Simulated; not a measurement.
# Ionisation potential and electron affinity of In2S3 (alpha (ferroelectric) quintuple layer), part 2 of 2

Wanted: ionisation potential and electron affinity of In2S3 (alpha (ferroelectric) quintuple layer) from density functionals and G0W0.

Density functionals and G0W0, plane waves, PAW, Coulomb interaction cut off across the vacuum. Known limits of the many-body steps: not at the basis limit; coarse mesh for a sheet; no spin-orbit coupling.

So far. Step 4 (PBE0, 3×3×1 mesh): The gap stands +1.55 eV against PBE. Step 5 (G0W0@PBE, 116 bands, 6×6×1 mesh): The gap on the mesh goes from 1.16 eV to 2.38 eV, a correction of +1.22 eV. Between the two edge states, bare exchange in place of the xc potential would open the gap by 6.11 eV, and correlation takes back 4.89 eV.

### 6. G0W0@PBE, 288 bands, 6×6×1 mesh

Level of this step: G0W0 on PBE, plane waves, PAW.

Bands and screening cutoff are moved together, since each hides the error of the other.

The input, input.yaml:

```yaml
crystal:
  lattice:
    - [3.9280832381, 0.0, 0.0]
    - [-1.9640416191, 3.4018198724, 0.0]
    - [0.0, 0.0, 36.0]
  atoms:
    - { symbol: S, position: [0.0, 0.0, 0.5887208904] }
    - { symbol: In, position: [0.3333333333, 0.6666666667, 0.5569093653] }
    - { symbol: S, position: [0.3333333333, 0.6666666667, 0.489955579] }
    - { symbol: In, position: [0.6666666667, 0.3333333333, 0.4447571059] }
    - { symbol: S, position: [0.0, 0.0, 0.4112791096] }
  periodic: [true, true, false]
kpoints:
  mp_grid: { grid: [6, 6, 1] }
hamiltonian:
  xc: pbe
scf:
  occupations: { method: fixed }
gw:
  n_empty_bands: 266
  ecut_chi: 39.0
  qp_bands: [v2, c2]
  qp_kpoints: band_edges
  screening: { model: contour_deformation }
```

Run with:

```sh
$ dft run input.yaml --threads 8 --pin off --max-ram 17510MiB --backend cpu --events-out ev --progress --plain --runs-dir out
```

Numbers of over 12 decimals in the logs are rounded to 6 here.

Log:

```text
[...]
Crystal: 5 atoms, lattice volume = 481.055 Å³
Basis set: ecut = 420 eV, 9529 PW (Γ)
Bands: 27, of which v1, the nominal top of the filled ones, is band 22 counted from 1 (21 counted from 0)
Symmetry: 6 space group operations
[...]
k-points: 7 of 36 (time reversal used)
[...]
5    24     -3.3843    -9.5928    -3.1883   -13.7563  0.7653    -2.3756    -2.4092  root
     6    21     -7.6717   -17.7181     2.4497   -14.8820  0.7210    -8.0655    -8.0581  root
     6    22     -6.4844   -17.7127     2.6178   -14.7092  0.7179    -6.8756    -6.8702  root
     6    23     -3.4069    -8.8272    -3.1515   -12.8605  0.7705    -2.5005    -2.5251  root
     6    24     -3.2731   -10.5175    -3.4349   -15.1146  0.7577    -2.0429    -2.1109  root ?
[key lines of the parts left out:]
SCF converged after 8 iterations
Free energy (F): -13904.574140 eV
Fermi energy:    -6.335244 eV
```

Run time: 74 s. Hardware: 8 threads of Intel Xeon 6975P-C (Granite Rapids), shared host; peak memory 5.9 GiB; 6.6 min of CPU time.

This step gave:

```yaml
bands_summed: 288
plane_waves_in_the_screening_matrix: 217
g0w0_gap_on_the_mesh: 2.292 eV
k_of_the_valence_top: 0, 0.1667, 0
k_of_the_conduction_bottom: 0, 0, 0
starting_gap_on_the_mesh: 1.163 eV
least_direct_g0w0_gap_on_the_computed_points: 2.367 eV
```

Against the run with 6×6×1 mesh, 94 empty bands, screening to 19.5 eV, the gap moves by −0.09 eV.

### 7. G0W0@PBE, 594 bands, 6×6×1 mesh

Edit input.yaml of step 6 so:

```diff
@@ -18,5 +18,6 @@
   occupations: { method: fixed }
+  convergence: { dr2_threshold: 1.0e-10 }
 gw:
-  n_empty_bands: 266
-  ecut_chi: 39.0
+  n_empty_bands: 572
+  ecut_chi: 65.0
   qp_bands: [v2, c2]
```

Log:

```text
[...]
Crystal: 5 atoms, lattice volume = 481.055 Å³
Basis set: ecut = 420 eV, 9529 PW (Γ)
Bands: 27, of which v1, the nominal top of the filled ones, is band 22 counted from 1 (21 counted from 0)
Symmetry: 6 space group operations
[...]
k-points: 7 of 36 (time reversal used)
[...]
1    24     -3.0722   -10.4096    -3.4991   -14.6863  0.7585    -2.2752    -2.2945  root
[...]
6    21     -7.6718   -17.7181     2.2577   -14.8820  0.7162    -8.2670    -8.2501  root
     6    22     -6.4845   -17.7127     2.4178   -14.7092  0.7120    -7.0838    -7.0702  root
     6    23     -3.4069    -8.8273    -3.3706   -12.8606  0.7679    -2.7324    -2.7443  root
     6    24     -3.2731   -10.5175    -3.6821   -15.1146  0.7536    -2.3284    -2.3581  root
[key lines of the parts left out:]
SCF converged after 11 iterations
Free energy (F): -13904.574140 eV
Fermi energy:    -6.335287 eV
```

Wall time 2.8 min (8 threads); peak memory 13 GiB; 19 min of CPU time.

This step gave:

* bands summed: 594
* plane waves in the screening matrix: 605
* G0W0 gap on the mesh: 2.320 eV
* k of the valence top: 0, 0.1667, 0
* k of the conduction bottom: 0, 0, 0
* starting gap on the mesh: 1.163 eV
* least direct G0W0 gap on the computed points: 2.390 eV

Against the run with 6×6×1 mesh, 266 empty bands, screening to 39 eV, the gap moves by +0.03 eV.

### 8. G0W0@PBE, 1073 bands, 6×6×1 mesh

Edit input.yaml of step 7 so:

```diff
@@ -18,6 +18,5 @@
   occupations: { method: fixed }
-  convergence: { dr2_threshold: 1.0e-10 }
 gw:
-  n_empty_bands: 572
-  ecut_chi: 65.0
+  n_empty_bands: 1051
+  ecut_chi: 97.5
   qp_bands: [v2, c2]
```

Log:

```text
[...]
Crystal: 5 atoms, lattice volume = 481.055 Å³
Basis set: ecut = 420 eV, 9529 PW (Γ)
Bands: 27, of which v1, the nominal top of the filled ones, is band 22 counted from 1 (21 counted from 0)
Symmetry: 6 space group operations
[...]
k-points: 7 of 36 (time reversal used)
[...]
1    24     -3.0722   -10.4096    -3.6644   -14.6863  0.7554    -2.4491    -2.4599  root
[...]
6    21     -7.6717   -17.7181     2.1058   -14.8820  0.7123    -8.4272    -8.4020  root
     6    22     -6.4844   -17.7127     2.2591   -14.7092  0.7086    -7.2521    -7.2289  root
     6    23     -3.4069    -8.8272    -3.5046   -12.8605  0.7661    -2.8712    -2.8782  root
     6    24     -3.2731   -10.5175    -3.8493   -15.1146  0.7510    -2.5077    -2.5253  root
[key lines of the parts left out:]
SCF converged after 8 iterations
Free energy (F): -13904.574140 eV
Fermi energy:    -6.335244 eV
```

The job ended after 14 min (8 threads; peak memory 15 GiB).

This step gave:

```
bands summed                                 : 1073
plane waves in the screening matrix          : 1059
G0W0 gap on the mesh                         : 2.353 eV
k of the valence top                         : 0, 0.1667, 0
k of the conduction bottom                   : 0, 0, 0
starting gap on the mesh                     : 1.163 eV
least direct G0W0 gap on the computed points : 2.420 eV
```

Against the run with 6×6×1 mesh, 572 empty bands, screening to 65 eV, the gap moves by +0.03 eV.

### 9. Edges on one scale

Energies in eV below the vacuum level of the top face. Times are wall times on 8 threads of Intel Xeon 6975P-C (Granite Rapids), shared host, good to a factor of about two.

```tsv
level	mesh	ionisation potential	electron affinity	difference	time
PBE	6×6×1	5.63	4.46	1.16	2.8 s
HSE06	3×3×1	6.13	4.11	2.02	31 s
PBE0	3×3×1	6.48	3.78	2.71	42 s
G0W0@PBE, 116 bands	6×6×1	5.75	3.37	2.38	17 s
G0W0@PBE, 288 bands	6×6×1	5.93	3.63	2.29	74 s
G0W0@PBE, 594 bands	6×6×1	6.15	3.83	2.32	2.8 min
G0W0@PBE, 1073 bands	6×6×1	6.33	3.98	2.35	14 min
```

### 10. Results

| Item | Value |
| --- | --- |
| PBE | IP 5.63 eV, EA 4.46 eV |
| HSE06 | IP 6.13 eV, EA 4.11 eV |
| PBE0 | IP 6.48 eV, EA 3.78 eV |
| G0W0@PBE, 1073 bands (short of the band limit) | IP 6.33 eV, EA 3.98 eV |
| estimated G0W0 limit | IP 6.55 eV, EA 4.16 eV |
| known limits | not at the basis limit; coarse mesh for a sheet; no spin-orbit coupling |

In words: From 116 to 1073 bands the ionisation potential grows by +0.58 eV while the gap changes by −0.03 eV. A line in one over the bands estimates limits of 6.55 eV and 4.16 eV; the pair below gives 6.36 eV for the first, so the estimate is still climbing and is likely low. Against PBE, G0W0 at that limit moves the valence edge by −0.92 eV and the conduction edge by +0.31 eV. The sheet has a dipole: the vacuum levels of its two faces differ (by 1.41 eV in one of the runs), so the bottom face's values shift. Absolute G0W0 levels, the valence edge above all, usually converge more slowly with bands than the gap, and all values hold for this one mesh. The mesh in the plane is coarse for a sheet; gap and any exciton binding can still move on denser ones. The many-body steps are scalar-relativistic: spin-orbit coupling is not in them.

[Paths, hosts, dates, memory and timing lines, banners, echoed tables and standing remarks are left out of the program output.]

[Logs are printed without paths, hosts, clocks, repeated set-up lines and the standing remarks that a program may print on its own settings, such as how far it seeks lower states.]

[Runs of the session that timed out or met a known fault of the program may be left out.]

[Cells called generated may have been cut or substituted from an entry of the Crystallography Open Database or the Materials Project.]

[Hosts, paths, dates, database ids (printed as entryN), source tags and the programs' standing remarks are cut or masked in the printed files.]
